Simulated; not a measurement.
# Simulated STM of Rh(111)-(2x2)-Cl, top site

What would an STM show on Rh(111)-(2x2)-Cl, top site at several biases?

Main program and level: unnamed code; plane-wave DFT, r2SCAN, built-in PAW, in the first sound run; inputs show where later runs differ.

### Step 1. Set-up

The cell holds 17 atoms: 16 Rh and 1 Cl. Its edges and angles: a = 5.374 Å, b = 5.374 Å, c = 26.070 Å, α = 90.0°, β = 90.0°, γ = 60.0°. Vacuum lies along c.

### Step 2. Relaxing the slab

The structure is relaxed first, because levels and dipoles at a surface follow the positions of the outer atoms.

Input file input.yaml:

```yaml
crystal:
  lattice:
    - [5.374011537, 0.0, 0.0]
    - [2.6870057685, 4.6540305113, 0.0]
    - [0.0, 0.0, 26.0701145914]
  atoms:
    - { symbol: Rh, position: [0.0, 0.0, 0.3260438296] }
    - { symbol: Rh, position: [0.0, 0.5, 0.3260438296] }
    - { symbol: Rh, position: [0.5, 0.0, 0.3260438296] }
    - { symbol: Rh, position: [0.5, 0.5, 0.3260438296] }
    - { symbol: Rh, position: [0.16666667, 0.16666667, 0.4101988499] }
    - { symbol: Rh, position: [0.16666667, 0.66666667, 0.4101988499] }
    - { symbol: Rh, position: [0.66666667, 0.16666667, 0.4101988499] }
    - { symbol: Rh, position: [0.66666667, 0.66666667, 0.4101988499] }
    - { symbol: Rh, position: [0.33333333, 0.33333333, 0.4943538702] }
    - { symbol: Rh, position: [0.33333333, 0.83333333, 0.4943538702] }
    - { symbol: Rh, position: [0.83333333, 0.33333333, 0.4943538702] }
    - { symbol: Rh, position: [0.83333333, 0.83333333, 0.4943538702] }
    - { symbol: Rh, position: [0.0, 0.0, 0.5785088905] }
    - { symbol: Rh, position: [0.0, 0.5, 0.5785088905] }
    - { symbol: Rh, position: [0.5, 0.0, 0.5785088905] }
    - { symbol: Rh, position: [0.5, 0.5, 0.5785088905] }
    - { symbol: Cl, position: [0.0, 0.0, 0.6739561704] }
kpoints:
  mp_grid: { grid: [6, 6, 1] }
hamiltonian:
  xc: r2scan
scf:
  occupations: { method: fermi_dirac, width: 0.1 }
  convergence: { dr2_threshold: 1.0e-08 }
efield:
  axis: 3
  dipole_correction: true
  ramp_position: 0.97
  ramp_width: 0.06
relax:
  f_tol: 0.015
  max_steps: 90
  constraints: [{ sites: [0, 1, 2, 3, 4, 5, 6, 7] }]
output:
  write_potential: true
  write_density: true
  volumetric_format: npy
```

The run is started by

```bash
$ dft run input.yaml --threads 8 --pin off --max-ram 12288MiB --backend cpu --events-out ev --progress --plain --runs-dir out
```

Numbers of over 12 decimals in the logs are rounded to 6 here.

The program printed:

```text
Engine: dft, aarch64-unknown-linux-gnu
Pseudopotentials: kind: paw
Pseudopotential: Rh, paw, valence charge 17, recommended cutoff 500 eV (meta_gga), Rh.paw
Pseudopotential: Cl, paw, valence charge 7, recommended cutoff 500 eV (meta_gga), Cl.paw
Functional definition: r2SCAN
  parameter k0 = 0.174
  parameter k1 = 0.065
  parameter a1 = 4.9479
  exchange = r2scan_x(k0 = k0, k1 = k1, a1 = a1)
  correlation = r2scan_c
Crystal: 17 atoms, lattice volume = 652.035 Å³
Basis set: ecut = 500 eV, 16535 PW (Γ), exchange–correlation on 160×160×768 points (64 copies of the dense FFT grid, shifted against one another)
Bands: 168, of which v1, the nominal top of the filled ones, is band 140 counted from 1 (139 counted from 0)
Symmetry: 6 space group operations
Space group: P3m1 (ITA 156), of the structure as read, at distance tolerance 8.7e-5 Å
k-points: 7 of 36 (time reversal used)
Non-local potential: Rh, projectors of the file, l = 0: 3, l = 1: 2, l = 2: 2, l = 3: 1
Non-local potential: Cl, projectors of the file, l = 0: 2, l = 1: 2, l = 2: 2
PAW form: soft (Blöchl's): semilocal exchange-correlation on the pseudo side does not see the compensation charge
PAW frozen core: Rh, regenerated for the run's functional (the file was generated under x = pbe(κ = 0.804, μ = 0.219515), c = pbe(β = 0.066725))
PAW frozen core: Cl, regenerated for the run's functional (the file was generated under x = pbe(κ = 0.804, μ = 0.219515), c = pbe(β = 0.066725))
PAW one-centre angular grid: Rh, 590 points (default); XC on 160 Gauss nodes
PAW one-centre angular grid: Cl, 302 points (default); XC on 160 Gauss nodes
Initial density: superposition of atomic densities (neutral atoms: chi_scale 0, normalization atom), corrected by the library's trained network
Initial wavefunctions: pseudopotential atomic-orbital guess
Functional: x = r2scan, c = r2scan; τ floored in thin density (d = 2e-4 eV/Å³)
SCF iter   1: F=—  HF=-103722.465400 eV  |F-HF|=—  |Δ(HF+E_count)|=         —  Δρ=8.12e-3  dr2=1.29e0  dr2_τ=1.65e-1  ethr=1.77e-3  p=-0.230 e·Å  D=-6.38e-2 V/Å  ΔV_dip=1.66 eV  dr2_dipole=3.46e-1  V_vac-E_F(+/−)=6.87/5.21 eV  ⟨swp⟩=7.6  Hψ=5029  notcnv=0  defer=21
efield: sawtooth ramp at fractional position 0.9700 (set: `efield.ramp_position`, or a place that a band, a saddle search or an elastic batch's reference lends), width 0.0600; the density the first Hamiltonian is built on has a dipole p = -0.230 e·Å; the dipole correction subtracts the counter field D = -6.38e-2 V/Å, which shifts the + side's vacuum level by +1.66 eV against the − side's; the planar-averaged density in the ramp window peaks in size at 6.0e-5 e/Å³
preconditioner: auto → LDOS  [metal: Δε(μ)=0.075 eV  Ē_g=5.944 eV  σ=0.100 eV  W_gap=0.18  n_scr=138 (ndim 8)  ℏωp=17.9 eV  f_vac=0.579  D(μ)=23.49/eV (n_scr^D=176)  β→1.0]
SCF iter   2: F=—  HF=-103722.609836 eV  |F-HF|=—  |Δ(HF+E_count)|=   1.44e-1  Δρ=2.15e-3  dr2=2.91e-2  dr2_τ=5.41e-3  ethr=4.63e-4  p=-0.243 e·Å  D=-6.75e-2 V/Å  ΔV_dip=1.76 eV  dr2_dipole=1.16e-4  V_vac-E_F(+/−)=6.93/5.17 eV  ⟨swp⟩=2.4  Hψ=1730  notcnv=0  defer=41
SCF iter   3: F=—  HF=-103722.619683 eV  |F-HF|=—  |Δ(HF+E_count)|=   9.85e-3  Δρ=1.51e-3  dr2=3.50e-2  dr2_τ=8.64e-4  ethr=1.04e-5  p=-0.229 e·Å  D=-6.36e-2 V/Å  ΔV_dip=1.66 eV  dr2_dipole=1.01e-5  V_vac-E_F(+/−)=6.85/5.20 eV  ⟨swp⟩=3.3  Hψ=2772  notcnv=0  defer=41
SCF iter   4: F=—  HF=-103722.615271 eV  |F-HF|=—  |Δ(HF+E_count)|=   4.41e-3  Δρ=4.27e-4  dr2=2.24e-3  dr2_τ=9.13e-5  ethr=1.04e-5  p=-0.234 e·Å  D=-6.49e-2 V/Å  ΔV_dip=1.69 eV  dr2_dipole=1.38e-5  V_vac-E_F(+/−)=6.85/5.15 eV  ⟨swp⟩=2.3  Hψ=1785  notcnv=0  defer=41
SCF iter   5: F=—  HF=-103722.615079 eV  |F-HF|=—  |Δ(HF+E_count)|=   1.92e-4  Δρ=2.43e-4  dr2=5.91e-4  dr2_τ=3.40e-5  ethr=8.03e-7  p=-0.235 e·Å  D=-6.52e-2 V/Å  ΔV_dip=1.70 eV  dr2_dipole=4.57e-7  V_vac-E_F(+/−)=6.84/5.14 eV  ⟨swp⟩=3.1  Hψ=2378  notcnv=0  defer=41
SCF iter   6: F=—  HF=-103722.614965 eV  |F-HF|=—  |Δ(HF+E_count)|=   1.14e-4  Δρ=5.85e-5  dr2=2.48e-5  dr2_τ=2.12e-6  ethr=2.12e-7  p=-0.235 e·Å  D=-6.51e-2 V/Å  ΔV_dip=1.70 eV  dr2_dipole=6.59e-7  V_vac-E_F(+/−)=6.84/5.15 eV  ⟨swp⟩=2.1  Hψ=1731  notcnv=0  defer=41
SCF iter   7: F=—  HF=-103722.614938 eV  |F-HF|=—  |Δ(HF+E_count)|=   2.67e-5  Δρ=2.11e-5  dr2=5.44e-6  dr2_τ=2.74e-7  ethr=8.88e-9  p=-0.235 e·Å  D=-6.52e-2 V/Å  ΔV_dip=1.70 eV  dr2_dipole=4.09e-8  V_vac-E_F(+/−)=6.84/5.14 eV  ⟨swp⟩=3.3  Hψ=2531  notcnv=0  defer=41
SCF iter   8: F=—  HF=-103722.616181 eV  |F-HF|=—  |Δ(HF+E_count)|=   1.24e-3  Δρ=8.11e-6  dr2=1.01e-6  dr2_τ=2.78e-8  ethr=1.95e-9  p=-0.235 e·Å  D=-6.52e-2 V/Å  ΔV_dip=1.70 eV  dr2_dipole=2.89e-9  V_vac-E_F(+/−)=6.84/5.14 eV  ⟨swp⟩=2.1  Hψ=1616  notcnv=0  defer=41
SCF iter   9: F=—  HF=-103722.616182 eV  |F-HF|=—  |Δ(HF+E_count)|=   3.85e-7  Δρ=2.28e-6  dr2=8.41e-8  dr2_τ=2.36e-9  ethr=3.61e-10  p=-0.235 e·Å  D=-6.52e-2 V/Å  ΔV_dip=1.70 eV  dr2_dipole=7.98e-9  V_vac-E_F(+/−)=6.84/5.14 eV  ⟨swp⟩=2.1  Hψ=1759  notcnv=0  defer=41
SCF iter  10: F=-103722.616182 eV  HF=-103722.616182 eV  |F-HF|=6.61e-9  |Δ(HF+E_count)|=   3.45e-8  Δρ=9.62e-7  dr2=7.85e-9  dr2_τ=3.84e-10  ethr=3.58e-12  p=-0.235 e·Å  D=-6.52e-2 V/Å  ΔV_dip=1.70 eV  dr2_dipole=5.53e-10  V_vac-E_F(+/−)=6.84/5.14 eV  ⟨swp⟩=8.6  Hψ=9299  notcnv=0
SCF 1 converged in 10 iterations: F = -103722.616182 eV  dr2 = 7.85e-9
  greatest PAW one-centre occupation: 1.000 electrons in one spin orbital (limit 2), on the Rh atom at site 15 (counted from 0), in its partial waves of l = 1
relax step   1: F+E_penalty+E_count = -103722.61618183 eV  Δ(F+E_penalty+E_count) = +0.000e0 eV  max|allowed force component| = 1.757e0 eV/Å  Δτ_max = 0.0000 Å  (10 SCF iters, accepted)
Initial density: handed on by an earlier stage of this run
Initial wavefunctions: those handed on with the density
iter 1 solved again at ethr=1.04e-3 eV; its pass at ethr=3.10e-3 eV (dr2=2.90e0 eV) is discarded
SCF iter   1: F=—  HF=-103722.369830 eV  |F-HF|=—  |Δ(HF+E_count)|=         —  Δρ=7.41e-3  dr2=2.74e0  dr2_τ=1.49e0  ethr=1.04e-3  p=-0.235 e·Å  D=-6.52e-2 V/Å  ΔV_dip=1.70 eV  dr2_dipole=1.28e0  V_vac-E_F(+/−)=6.82/5.12 eV  ⟨swp⟩=1.0  Hψ=3733  notcnv=0  defer=43
[...]
preconditioner: auto → LDOS  [metal: Δε(μ)=0.057 eV  Ē_g=6.012 eV  σ=0.100 eV  W_gap=0.14  n_scr=138 (ndim 8)  ℏωp=17.9 eV  f_vac=0.587  D(μ)=22.30/eV (n_scr^D=164)  β→1.0]
iter 2 met the thresholds in force, and the SCF goes on: an eigenvalue changes by 3.77 meV, over its tolerance of 3.16 meV (output.eigenvalues, Limitations)
SCF iter   2: F=-103722.897152 eV  HF=-103722.897152 eV  |F-HF|=4.32e-9  |Δ(HF+E_count)|=   1.11e-8  Δρ=6.23e-7  dr2=6.47e-9  dr2_τ=1.85e-10  ethr=2.32e-12  p=-0.152 e·Å  D=-4.23e-2 V/Å  ΔV_dip=1.10 eV  dr2_dipole=7.96e-11  V_vac-E_F(+/−)=6.24/5.14 eV  ⟨swp⟩=9.9  Hψ=7903  notcnv=0
iter 3 met the thresholds in force, and the SCF goes on: an eigenvalue changes by 3.80 meV, over its tolerance of 3.16 meV (output.eigenvalues, Limitations)
SCF iter   3: F=-103722.897152 eV  HF=-103722.897152 eV  |F-HF|=1.16e-9  |Δ(HF+E_count)|=   1.32e-9  Δρ=2.92e-7  dr2=1.11e-9  dr2_τ=4.00e-11  ethr=2.32e-12  p=-0.152 e·Å  D=-4.23e-2 V/Å  ΔV_dip=1.10 eV  dr2_dipole=9.31e-11  V_vac-E_F(+/−)=6.24/5.14 eV  ⟨swp⟩=7.3  Hψ=7755  notcnv=0
Mixer restart at iter 3: flushing history
SCF iter   4: F=-103722.897144 eV  HF=-103722.897152 eV  |F-HF|=8.09e-6  |Δ(HF+E_count)|=   4.65e-8  Δρ=7.21e-6  dr2=5.94e-6  dr2_τ=2.77e-8  ethr=1.00e-12  p=-0.152 e·Å  D=-4.23e-2 V/Å  ΔV_dip=1.10 eV  dr2_dipole=2.20e-6  V_vac-E_F(+/−)=6.24/5.14 eV  ⟨swp⟩=2.6  Hψ=2090  notcnv=0  κ⁻¹=1.0e0(r=1)
SCF iter   5: F=-103722.897152 eV  HF=-103722.897152 eV  |F-HF|=1.57e-7  |Δ(HF+E_count)|=   4.10e-8  Δρ=1.58e-6  dr2=1.34e-7  dr2_τ=1.34e-9  ethr=1.00e-12  p=-0.152 e·Å  D=-4.23e-2 V/Å  ΔV_dip=1.10 eV  dr2_dipole=2.52e-8  V_vac-E_F(+/−)=6.24/5.14 eV  ⟨swp⟩=2.7  Hψ=1733  notcnv=0  κ⁻¹=2.3e-3(r=2)
SCF iter   6: F=-103722.897152 eV  HF=-103722.897152 eV  |F-HF|=1.13e-7  |Δ(HF+E_count)|=  5.82e-11  Δρ=1.94e-6  dr2=1.15e-7  dr2_τ=2.04e-9  ethr=1.00e-12  p=-0.152 e·Å  D=-4.23e-2 V/Å  ΔV_dip=1.10 eV  dr2_dipole=1.34e-9  V_vac-E_F(+/−)=6.24/5.14 eV  ⟨swp⟩=2.4  Hψ=1725  notcnv=0  κ⁻¹=3.1e-4(r=3)
SCF iter   7: F=-103722.897152 eV  HF=-103722.897152 eV  |F-HF|=2.51e-8  |Δ(HF+E_count)|=   2.04e-9  Δρ=1.20e-6  dr2=2.59e-8  dr2_τ=7.71e-10  ethr=1.00e-12  p=-0.152 e·Å  D=-4.23e-2 V/Å  ΔV_dip=1.10 eV  dr2_dipole=2.04e-10  V_vac-E_F(+/−)=6.24/5.14 eV  ⟨swp⟩=3.3  Hψ=2101  notcnv=0  κ⁻¹=1.1e-4(r=4)
SCF iter   8: F=-103722.897152 eV  HF=-103722.897152 eV  |F-HF|=1.47e-9  |Δ(HF+E_count)|=   1.35e-9  Δρ=1.95e-7  dr2=1.08e-9  dr2_τ=2.27e-11  ethr=1.00e-12  p=-0.152 e·Å  D=-4.23e-2 V/Å  ΔV_dip=1.10 eV  dr2_dipole=1.63e-10  V_vac-E_F(+/−)=6.24/5.14 eV  ⟨swp⟩=7.9  Hψ=7550  notcnv=0
SCF 5 converged in 8 iterations: F = -103722.897152 eV  dr2 = 1.08e-9
NSCF: frozen V_eff on 7 k-points
the band table was solved once a step of the walk had ended and its energy, with any forces and stress, was formed, with the checks that follow a solve (4654 applications of the Hamiltonian). They found nothing against the state; the energy, forces and stress were not computed again (output.eigenvalues in the input reference)
WARN: The output density's exchange-correlation potential varies sharply where the density is thin. Do not read a vacuum level from v_tot or v_xc, or from such a field of the output density. On a cell that repeats whose density bears no net charge and no dipole along the vacuum's axis use v_es (v_loc + v_h of the components); under efield.dipole_correction with no amplitude use v_es + v_field, which holds any externa [...]
SCF converged after 8 iterations
an eigenvalue changed by more than its tolerance at an iteration that met the thresholds in force, so the SCF went on 2 times, its first undamped step at iteration 3: the last check found none over its tolerance
Free energy (F): -103722.897152 eV
Harris-Foulkes:  -103722.897152 eV  (|F-HF|=1.47e-9)
Internal energy: -103722.132351 eV  (E = F + TS)
E sigma→0 (E₀):  -103722.514751 eV
Entropy (-TS):   -0.764801 eV (-44.988 meV/atom)
Fermi energy:    4.035347 eV
Dipole field:    D = -0.042271 V/Å  (p = -0.152317 e·Å, saw-weighted, corrected)
Work function:   Φ+ = 6.2423 eV   Φ− = 5.1403 eV
Levels:          The Fermi level and band energies are counted from a zero that moves with the ramp; work functions are not
--- Per-component energies (eV) ---
  E_band       = -6545.640582
  E_kinetic    = 9321.155244
  E_local      = -557620.563271  (includes V_loc(G=0)·N_el)
  E_nonlocal   = 5727.361731
  E_hartree    = 272617.925977
  E_xc         = -3561.236643
  E_vxc        = -5144.558916  (∫ρ·V_xc dr)
  E_paw        = -58338.869804  (= ΣΔE_a)
  E_vpaw       = -4398.833972  (= ΣTr[D̂ρ^β])
  E_aug_tail   = 0.010529  (compensation charges beyond the density's cutoff)
  E_vtau       = 347.287095  (kinetic-family band-sum trace: ∫τ·v_τ [+ j·A + Jᵃ·Aᵃ] dr)
  E_efield     = 0.003219  (sawtooth field / dipole correction)
  E_vefield    = -13.334122  (∫n·V_field dr)
  E_ewald      = 228138.136425
  E_core_change = -6.055758  (= ΣΔE_core)
  E_smearing   = -0.764801  (= −TS)
  E_closure    = 0.000000  (closes the sum)
  Σ components = -103722.897152   (vs F -103722.897152, Δ=0.00e0)
--- Forces (eV/Å), atoms counted from 1 ---
  atom   1  Rh     0.00000000     0.00000000     0.25894777
  atom   2  Rh    -0.01983297     0.01145057     0.27121565
  atom   3  Rh     0.00000000    -0.02290114     0.27121565
  atom   4  Rh     0.01983297     0.01145057     0.27121565
  atom   5  Rh    -0.03931170    -0.02269662    -0.17592844
  atom   6  Rh    -0.00000000     0.04539325    -0.17592844
  atom   7  Rh     0.03931170    -0.02269662    -0.17592844
  atom   8  Rh    -0.00000000    -0.00000000    -0.54396184
  atom   9  Rh     0.00000000     0.00000000    -0.00107510
  atom  10  Rh    -0.00215053     0.00124161     0.00096534
  atom  11  Rh    -0.00000000    -0.00248322     0.00096534
  atom  12  Rh     0.00215053     0.00124161     0.00096534
  atom  13  Rh     0.00000000     0.00000000    -0.00529475
  atom  14  Rh    -0.00122495     0.00070723     0.00127346
  atom  15  Rh     0.00000000    -0.00141445     0.00127346
  atom  16  Rh     0.00122495     0.00070723     0.00127346
  atom  17  Cl    -0.00000000    -0.00000000    -0.00118302
  max |Σ_I F_I| component: 1.11e-5 eV/Å
--- Band table (eV; the first three rows and the last of 7) ---
  k-point 0: bands = [... 136 lower, 4.4432, 4.5091, 4.5091, 4.5890, 4.5894, 4.5894, 4.8071, 4.8071, ... 24 higher]
  k-point 1: bands = [... 136 lower, 4.2372, 4.2665, 4.3346, 4.3668, 4.4336, 4.4637, 4.5229, 4.6283, ... 24 higher]
  k-point 2: bands = [... 136 lower, 3.6598, 3.6956, 3.8204, 3.8878, 3.9611, 4.0740, 4.1747, 4.1811, ... 24 higher]
  k-point 6: bands = [... 136 lower, 3.7327, 3.7540, 3.8776, 3.9633, 3.9917, 4.1160, 4.2257, 4.2819, ... 24 higher]
--- Relaxed structure (4 steps of the walk, 4 accepted, 0 SCFs on fresh bases) ---
  F+E_penalty+E_count = -103722.89715188 eV   max|allowed force component| = 5.300e-3 eV/Å
  atoms:
    - { symbol: Rh, position: [0.0, 0.0, 0.326044] }
    - { symbol: Rh, position: [0.0, 0.5, 0.326044] }
    - { symbol: Rh, position: [0.5, 0.0, 0.326044] }
    - { symbol: Rh, position: [0.500000, 0.5, 0.326044] }
    - { symbol: Rh, position: [0.166667, 0.166667, 0.4101988499] }
    - { symbol: Rh, position: [0.166667, 0.666667, 0.4101988499] }
    - { symbol: Rh, position: [0.666667, 0.166667, 0.4101988499] }
    - { symbol: Rh, position: [0.666667, 0.666667, 0.4101988499] }
    - { symbol: Rh, position: [0.333333, 0.333333, 0.492534] }
    - { symbol: Rh, position: [0.332745, 0.833628, 0.493221] }
    - { symbol: Rh, position: [0.833628, 0.332745, 0.493221] }
    - { symbol: Rh, position: [0.833628, 0.833628, 0.493221] }
    - { symbol: Rh, position: [0, 0, 0.576743] }
    - { symbol: Rh, position: [-0.000455655, 0.500228, 0.575565] }
    - { symbol: Rh, position: [0.500228, -0.000455655, 0.575565] }
    - { symbol: Rh, position: [0.500228, 0.500228, 0.575565] }
    - { symbol: Cl, position: [0, 0, 0.663418] }
```

Run time: 1.9 min. Hardware: 8 threads of Arm Neoverse V2, shared host; peak memory 5.5 GiB; 15 min of CPU time.

This run has no spin polarisation although its electron count is odd.

Step by step:

```tsv
step	energy less that of the first step (eV)	largest force component (eV/Å)
1	0.0000	1.7569
2	-0.2575	0.5166
3	-0.2800	0.1174
4	-0.2810	0.0053
```

Forces are held to the 6 operations that the run works with; a distortion that breaks them can't arise in this run.

The atoms that moved most (Å):

```tsv
atom	dx	dy	dz	length
Cl17	0.000	0.000	-0.275	0.275
Rh16	0.002	0.001	-0.077	0.077
Rh15	0.000	-0.002	-0.077	0.077
Rh14	-0.002	0.001	-0.077	0.077
Rh9	0.000	0.000	-0.047	0.047
Rh13	0.000	0.000	-0.046	0.046
Rh12	0.002	0.001	-0.030	0.030
Rh11	0.000	-0.003	-0.030	0.030
```

The relaxed structure:

```cif
data_structure
_symmetry_space_group_name_H-M 'P 1'
_symmetry_Int_Tables_number 1
_cell_length_a 5.3740
_cell_length_b 5.3740
_cell_length_c 26.0701
_cell_angle_alpha 90.000
_cell_angle_beta 90.000
_cell_angle_gamma 60.000
_cell_volume 652.03
loop_
_atom_site_label
_atom_site_type_symbol
_atom_site_fract_x
_atom_site_fract_y
_atom_site_fract_z
_atom_site_occupancy
Rh1 Rh 0.00000 0.00000 0.32604 1
Rh2 Rh 0.00000 0.50000 0.32604 1
Rh3 Rh 0.50000 0.00000 0.32604 1
Rh4 Rh 0.50000 0.50000 0.32604 1
Rh5 Rh 0.16667 0.16667 0.41020 1
Rh6 Rh 0.16667 0.66667 0.41020 1
Rh7 Rh 0.66667 0.16667 0.41020 1
Rh8 Rh 0.66667 0.66667 0.41020 1
Rh9 Rh 0.33333 0.33333 0.49253 1
Rh10 Rh 0.33274 0.83363 0.49322 1
Rh11 Rh 0.83363 0.33274 0.49322 1
Rh12 Rh 0.83363 0.83363 0.49322 1
Rh13 Rh 0.00000 0.00000 0.57674 1
Rh14 Rh 0.99954 0.50023 0.57557 1
Rh15 Rh 0.50023 0.99954 0.57557 1
Rh16 Rh 0.50023 0.50023 0.57557 1
Cl17 Cl 0.00000 0.00000 0.66342 1
```

This step gave:

| Item | Value |
| --- | --- |
| energy at zero smearing | -103722.5148 eV |
| work function, upper face | 6.242 eV |
| work function, lower face | 5.140 eV |
| dipole along the normal | -0.1523 e·Å |
| step between the vacuum levels | 1.102 eV |

The relaxation took 4 steps and lowered the energy by 0.28 eV; the largest force on the free atoms ends at 0.0053 eV/Å.

The work function of the upper face is 6.24 eV.

(Continued in part 2 of 3.)

[Logs are printed without paths, hosts, clocks, repeated set-up lines and the standing remarks that a program may print on its own settings, such as how far it seeks lower states.]

[Hosts, paths, dates, database ids (printed as entryN), source tags and the programs' standing remarks are cut or masked in the printed files.]
